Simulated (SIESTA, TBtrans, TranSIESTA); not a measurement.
# Transport through Ag(111) with the stacking steps -, first of a series, part 4 of 4

How does the conductance change along a series of junctions, the first being Ag(111) with the stacking steps -? The current runs along the third cell vector; the first and last atoms are layers of the leads.

SIESTA 5.4.2, TranSIESTA 5.4.2 and TBtrans 5.4.2; PBE, numerical atomic orbitals (DZP), PseudoDojo norm-conserving files converted to PSML; Green functions with half-infinite leads (the session's first sound run).

So far, conductance (G₀): step 4 (T(E) at 0 V, 14 atoms, case reversed stacking steps 1) 0.793; step 8 (15 atoms, case reversed stacking steps 3) 0.807; step 10 (17 atoms, case reversed stacking steps 4) 0.803; step 12 (19 atoms, case reversed stacking steps 5) 0.798; step 14 (20 atoms, case reversed stacking steps 7) 0.799.

### Step 15. Self-consistent junction, 0 V, 22 atoms, case reversed stacking steps 8

This step: PBE, numerical atomic orbitals (DZP), PseudoDojo norm-conserving files converted to PSML; open system by non-equilibrium Green functions (TranSIESTA 5.4.2).

System of this step: Ag(111) with the stacking steps - - - - - - - -. The cell holds 22 atoms: 22 Ag. Its edges and angles: a = 2.934 Å, b = 2.934 Å, c = 52.712 Å, α = 90.0°, β = 90.0°, γ = 60.0°. Regions: left electrode layer, 3 atoms (3 Ag); scattering region, 16 atoms (16 Ag); right electrode layer, 3 atoms (3 Ag). The structure's axis is c.

Changed here: reversed stacking steps 8.

File DEV.fdf:

```
SystemLabel DEV
NumberOfAtoms 22
NumberOfSpecies 1
%block ChemicalSpeciesLabel
  1 47 Ag
%endblock ChemicalSpeciesLabel
LatticeConstant 1.0 Ang
%block LatticeVectors
  2.934493 0.000000 0.000000
  1.467247 2.541346 0.000000
  0.000000 0.000000 52.712080
%endblock LatticeVectors
AtomicCoordinatesFormat Ang
%block AtomicCoordinatesAndAtomicSpecies
  0.000000 0.000000 1.198002 1
  1.467247 0.847115 3.594005 1
  2.934493 1.694230 5.990009 1
  0.000000 0.000000 8.386013 1
  1.467247 0.847115 10.782016 1
  2.934493 1.694230 13.178020 1
  1.467247 0.847115 15.574024 1
  0.000000 0.000000 17.970027 1
  2.934493 1.694230 20.366031 1
  1.467247 0.847115 22.762034 1
  0.000000 0.000000 25.158038 1
  2.934493 1.694230 27.554042 1
  1.467247 0.847115 29.950045 1
  0.000000 0.000000 32.346049 1
  1.467247 0.847115 34.742052 1
  2.934493 1.694230 37.138056 1
  0.000000 0.000000 39.534060 1
  1.467247 0.847115 41.930063 1
  2.934493 1.694230 44.326067 1
  0.000000 0.000000 46.722071 1
  1.467247 0.847115 49.118074 1
  2.934493 1.694230 51.514078 1
%endblock AtomicCoordinatesAndAtomicSpecies
XC.Functional GGA
XC.Authors PBE
PAO.BasisSize DZP
PAO.EnergyShift 0.01 Ry
PAO.SplitNorm 0.15
Mesh.Cutoff 300 Ry
ElectronicTemperature 300 K
Spin non-polarized
MaxSCFIterations 200
SCF.MustConverge true
SCF.DM.Tolerance 0.002
SCF.H.Tolerance 0.03 eV
TS.SCF.DM.Tolerance 0.0001
TS.SCF.H.Tolerance 2.205e-04 Ry
SCF.Mixer.Method Pulay
SCF.Mixer.Weight 0.05
SCF.Mixer.History 10
WriteMullikenPop 1
%block kgrid.MonkhorstPack
  10 0 0 0.0
  0 10 0 0.0
  0 0 2 0.0
%endblock kgrid.MonkhorstPack
%block TS.Elecs
  Left
  Right
%endblock TS.Elecs
%block TS.Elec.Left
  HS ELEC.TSHS
  DM-init bulk
  chemical-potential Left
  semi-inf-direction -A3
  electrode-position 1
  bulk true
  Eta 0.0001 eV
  Out-of-core true
  tbt.Out-of-core false
%endblock TS.Elec.Left
%block TS.Elec.Right
  HS ELEC.TSHS
  DM-init bulk
  chemical-potential Right
  semi-inf-direction +A3
  electrode-position end -1
  bulk true
  Eta 0.0001 eV
  Out-of-core true
  tbt.Out-of-core false
%endblock TS.Elec.Right
%block TS.ChemPots
  Left
  Right
%endblock TS.ChemPots
%block TS.ChemPot.Left
  mu V/2
  contour.eq
    begin
      C-Left
      T-Left
    end
%endblock TS.ChemPot.Left
%block TS.Contour.C-Left
  part circle
  from -110.0 eV + V/2 to -10 kT + V/2
  points 40
  method g-legendre
%endblock TS.Contour.C-Left
%block TS.Contour.T-Left
  part tail
  from prev to inf
  points 10
  method g-fermi
%endblock TS.Contour.T-Left
%block TS.ChemPot.Right
  mu -V/2
  contour.eq
    begin
      C-Right
      T-Right
    end
%endblock TS.ChemPot.Right
%block TS.Contour.C-Right
  part circle
  from -110.0 eV - V/2 to -10 kT - V/2
  points 40
  method g-legendre
%endblock TS.Contour.C-Right
%block TS.Contour.T-Right
  part tail
  from prev to inf
  points 10
  method g-fermi
%endblock TS.Contour.T-Right
TS.Elecs.Neglect.Principal true
TS.Contours.Eq.Pole 2.5 eV
%block TS.Contours.nEq
  neq
%endblock TS.Contours.nEq
%block TS.Contour.nEq.neq
  part line
  from -|V|/2 - 5 kT to |V|/2 + 5 kT
  delta 0.02 eV
  method mid-rule
%endblock TS.Contour.nEq.neq
Diag.ParallelOverK true
SaveElectrostaticPotential true
DM.UseSaveDM true
SolutionMethod transiesta
TS.Voltage 0 eV
TS.SCF.dQ.Converge false
TS.Contours.nEq.Eta 0.005 eV
```

Run with:

```bash
$ OMP_NUM_THREADS=1 mpirun -n 4 siesta DEV.fdf > s6.scf0.out
```

What it wrote:

```text
[...]
initatomlists: Number of atoms, orbitals, and projectors:     22   418   396
siesta: k-grid: Number of k-points = 116
ts: Voltage                                         =    0.0000 Volts
Attempting to read DM, EDM from TSDE file... Failed...
Attempting to read DM from file... Failed...
InitMesh: MESH = 30 x 30 x 576 = 518400
[...]
iscf     Eharris(eV)        E_KS(eV)     FreeEng(eV)     dDmax    Ef(eV) dHmax(eV)
[...]
ts-scf:   12  -101102.820445  -101102.822948  -101102.822948  0.000138 -3.240766  0.012662
[...]
ts-scf:   14  -101102.817494  -101102.818778  -101102.818778  0.000053 -3.240766  0.003393
ts-q:   303.726    56.724     0.274    56.724     0.274 -0.110E-02
ts-scf:   15  -101102.815754  -101102.817278  -101102.817278  0.000048 -3.240766  0.002385
[...]
SCF Convergence by DM+H criterion
max |DM_out - DM_in|         :     0.0000475078
max |H_out - H_in|      (eV) :     0.0023854791
     Q(TS) - Q(dev)          :    -0.0011008480
SCF cycle converged after 15 iterations
Total charge                  [Q]  :    417.99890
Excess charge                [dQ]  : -1.10085E-03
siesta:         Total =  -92776.844512
siesta:         Fermi =      -3.240766
Job completed
```

The job ended after 4.5 min (4 MPI ranks of Arm Neoverse V1, shared host; peak memory 1 GiB).

The open region is not held to a fixed charge; it ends 0.0011 electron under neutrality, which is small.

### Step 16. T(E) at 0 V, 22 atoms, case reversed stacking steps 8

This step: PBE, numerical atomic orbitals (DZP), PseudoDojo norm-conserving files converted to PSML; open system by non-equilibrium Green functions (TBtrans 5.4.2).

File TBT.fdf:

```
TS.Voltage 0 eV
%block TBT.k
  18 0 0 0.0
  0 18 0 0.0
  0 0 1 0.0
%endblock TBT.k
%block TBT.Contour.line
  from -1.02 eV to 1.02 eV
  delta 0.04 eV
  method mid-rule
%endblock TBT.Contour.line
TBT.T.Bulk true
TBT.DOS.Gf true
TBT.T.Eig 0
TBT.Elecs.Eta 0.0001 eV
%include DEV.fdf
```

Run with:

```bash
$ OMP_NUM_THREADS=1 mpirun -n 4 tbtrans TBT.fdf > s6.tbt0.out
```

What it wrote:

```text
[set-up: chosen lines alone; mixer, timer, moment and ruler lines and repeats of a warning are left out throughout]
                           *  WELCOME TO TBtrans  *
reinit: Reading from file TBT.fdf
reinit: System Label: DEV
tbt: Number of transport k-points = 164
tbt: Electronic temperature (reference)             =  300.0000 K
tbt: No applied bias
tbt:           >> Electrodes <<
tbt: >> Left
tbt:   Chemical shift                               =    0.000000 eV
tbt:   Electronic temperature                       =  300.000000 K
[...]
tbt:   Electronic temperature                       =  300.000000 K
tbt:   Electrode self-energy imaginary Eta          =  0.1000E-03 eV
ts:              >> TBtrans contour <<
 Left principal cell is perfect!
 Right principal cell is perfect!
Region (16): [A]-device
  [ 4 -- 19 ]
  [ 1 -- 3 ]
  [ 4 -- 6 ]
  [ 20 -- 22 ]
  [ 17 -- 19 ]
Region (7): [TRI] device region
tbt: [memory] sum of electrode and sparse: 6.806 MB
tbt: Estimated file size of DEV.TBT.nc: 13.443 MB
[...]
Currents (ensure entire Fermi function window):
Left -> Right, V [V] / I [A]:  0.00000     V /  0.00000     A
Left -> Right, V [V] / P [W]:  0.00000     V /  0.00000     W
```

It took 61 s on 4 MPI ranks; peak memory 0.22 GiB.

One spin. Transmission against energy, zero at the Fermi level:

energy (eV), transmission and a bar from the least value:
```
   -1.000      0.647 
   -0.960      0.651 #
   -0.880      0.661 ##
   -0.840      0.660 ##
   -0.800      0.661 ##
   -0.720      0.667 ###
   -0.680      0.669 ###
   -0.640      0.669 ###
   -0.560      0.666 ##
   -0.520      0.702 #######
   -0.440      0.740 ############
   -0.400      0.758 ##############
   -0.360      0.775 #################
   -0.280      0.782 #################
   -0.240      0.813 ######################
   -0.200      0.800 ####################
   -0.120      0.802 ####################
   -0.080      0.806 #####################
   -0.040      0.812 #####################
    0.000      0.800 ####################
    0.040      0.800 ####################
    0.080      0.798 ####################
    0.120      0.798 ####################
    0.200      0.798 ####################
    0.240      0.799 ####################
    0.280      0.800 ####################
    0.360      0.801 ####################
    0.400      0.796 ###################
    0.440      0.784 ##################
    0.520      0.796 ###################
    0.560      0.797 ###################
    0.640      0.838 #########################
    0.680      0.848 ##########################
    0.720      0.875 ##############################
    0.800      0.876 ##############################
    0.840      0.877 ##############################
    0.880      0.878 ##############################
    0.960      0.878 ##############################
    1.000      0.878 ##############################
```

The conductance is 0.803 G0, 1.3 % over that of the case reversed stacking steps 1. Per area that is a resistance of 0.00120 Ω µm².

### Step 17. Side by side

The runs compared:

| case | conductance (G₀) |
| --- | --- |
| reversed stacking steps 1 | 0.7929 |
| reversed stacking steps 2 | 0.8044 |
| reversed stacking steps 3 | 0.8073 |
| reversed stacking steps 4 | 0.8034 |
| reversed stacking steps 5 | 0.7979 |
| reversed stacking steps 7 | 0.7995 |
| reversed stacking steps 8 | 0.8028 |

The runs together. Transmission against energy, zero at the Fermi level:

| energy (eV) | reversed stacking steps 1 | reversed stacking steps 2 | reversed stacking steps 3 | reversed stacking steps 5 | reversed stacking steps 7 | reversed stacking steps 8 |
| --- | --- | --- | --- | --- | --- | --- |
| -1.000 | 0.650 | 0.651 | 0.649 | 0.648 | 0.650 | 0.647 |
| -0.920 | 0.654 | 0.655 | 0.655 | 0.658 | 0.664 | 0.667 |
| -0.840 | 0.658 | 0.661 | 0.663 | 0.669 | 0.661 | 0.660 |
| -0.760 | 0.662 | 0.665 | 0.668 | 0.665 | 0.662 | 0.664 |
| -0.680 | 0.665 | 0.668 | 0.668 | 0.664 | 0.667 | 0.669 |
| -0.600 | 0.667 | 0.669 | 0.667 | 0.665 | 0.669 | 0.667 |
| -0.520 | 0.703 | 0.703 | 0.701 | 0.700 | 0.702 | 0.702 |
| -0.440 | 0.742 | 0.743 | 0.741 | 0.743 | 0.739 | 0.740 |
| -0.360 | 0.767 | 0.768 | 0.768 | 0.778 | 0.777 | 0.775 |
| -0.280 | 0.780 | 0.782 | 0.783 | 0.781 | 0.779 | 0.782 |
| -0.200 | 0.786 | 0.793 | 0.795 | 0.808 | 0.808 | 0.800 |
| -0.120 | 0.795 | 0.806 | 0.813 | 0.814 | 0.806 | 0.802 |
| -0.040 | 0.802 | 0.814 | 0.819 | 0.810 | 0.806 | 0.812 |
| 0.000 | 0.787 | 0.799 | 0.802 | 0.792 | 0.794 | 0.800 |
| 0.040 | 0.790 | 0.801 | 0.802 | 0.791 | 0.798 | 0.800 |
| 0.120 | 0.795 | 0.804 | 0.801 | 0.794 | 0.801 | 0.798 |
| 0.200 | 0.798 | 0.804 | 0.799 | 0.799 | 0.799 | 0.798 |
| 0.280 | 0.800 | 0.804 | 0.798 | 0.802 | 0.799 | 0.800 |
| 0.360 | 0.802 | 0.803 | 0.798 | 0.802 | 0.800 | 0.801 |
| 0.440 | 0.787 | 0.786 | 0.783 | 0.786 | 0.785 | 0.784 |
| 0.520 | 0.795 | 0.795 | 0.794 | 0.802 | 0.799 | 0.796 |
| 0.600 | 0.797 | 0.797 | 0.798 | 0.795 | 0.794 | 0.796 |
| 0.680 | 0.860 | 0.852 | 0.855 | 0.844 | 0.848 | 0.848 |
| 0.760 | 0.878 | 0.876 | 0.877 | 0.874 | 0.876 | 0.876 |
| 0.840 | 0.879 | 0.877 | 0.878 | 0.877 | 0.876 | 0.877 |
| 0.920 | 0.879 | 0.877 | 0.878 | 0.879 | 0.878 | 0.878 |
| 1.000 | 0.879 | 0.878 | 0.879 | 0.879 | 0.879 | 0.878 |

### Step 18. Trend over the series

This step: conductance over a series of junctions (SIESTA post-processed).

The members are gathered to read the trend.

The conductance by reversed stacking steps:

| reversed stacking steps | conductance (G0 = 2e²/h, a cell) |
| --- | --- |
| 1.00 | 0.793 |
| 2.00 | 0.804 |
| 3.00 | 0.807 |
| 4.00 | 0.803 |
| 5.00 | 0.798 |
| 7.00 | 0.799 |
| 8.00 | 0.803 |

### Step 19. Results

- conductance, reversed stacking steps 1: 0.793 G₀
- conductance, reversed stacking steps 8: 0.803 G₀

**Reading.** The conductance goes from 0.793 to 0.803 G0 as the reversed stacking steps goes from 1 to 8, hardly changing. In the case reversed stacking steps 1 the junction passes 98 % of what the lead's channels allow, close to ballistic. The geometry stands as built, unrelaxed. The transverse mesh and the energy step were not refined, so the conductance is not shown to be converged. TranSIESTA warns that the electrodes have fewer than the 20 k-points along the current that it recommends. Of the session's 25 records, 9 are not shown: repeated electrode runs and relaxations, cycles of the same form as earlier ones, some side tests of settings, or summaries that rest on unsound runs.

[Logs are printed without paths, hosts, clocks, repeated set-up lines and the standing remarks that a program may print on its own settings, such as how far it seeks lower states.]

[Hosts, paths, dates, database ids (printed as entryN), source tags and the programs' standing remarks are cut or masked in the printed files.]

[The hand estimate by Mott's formula is printed only where it lies within 25 % of the full integral.]
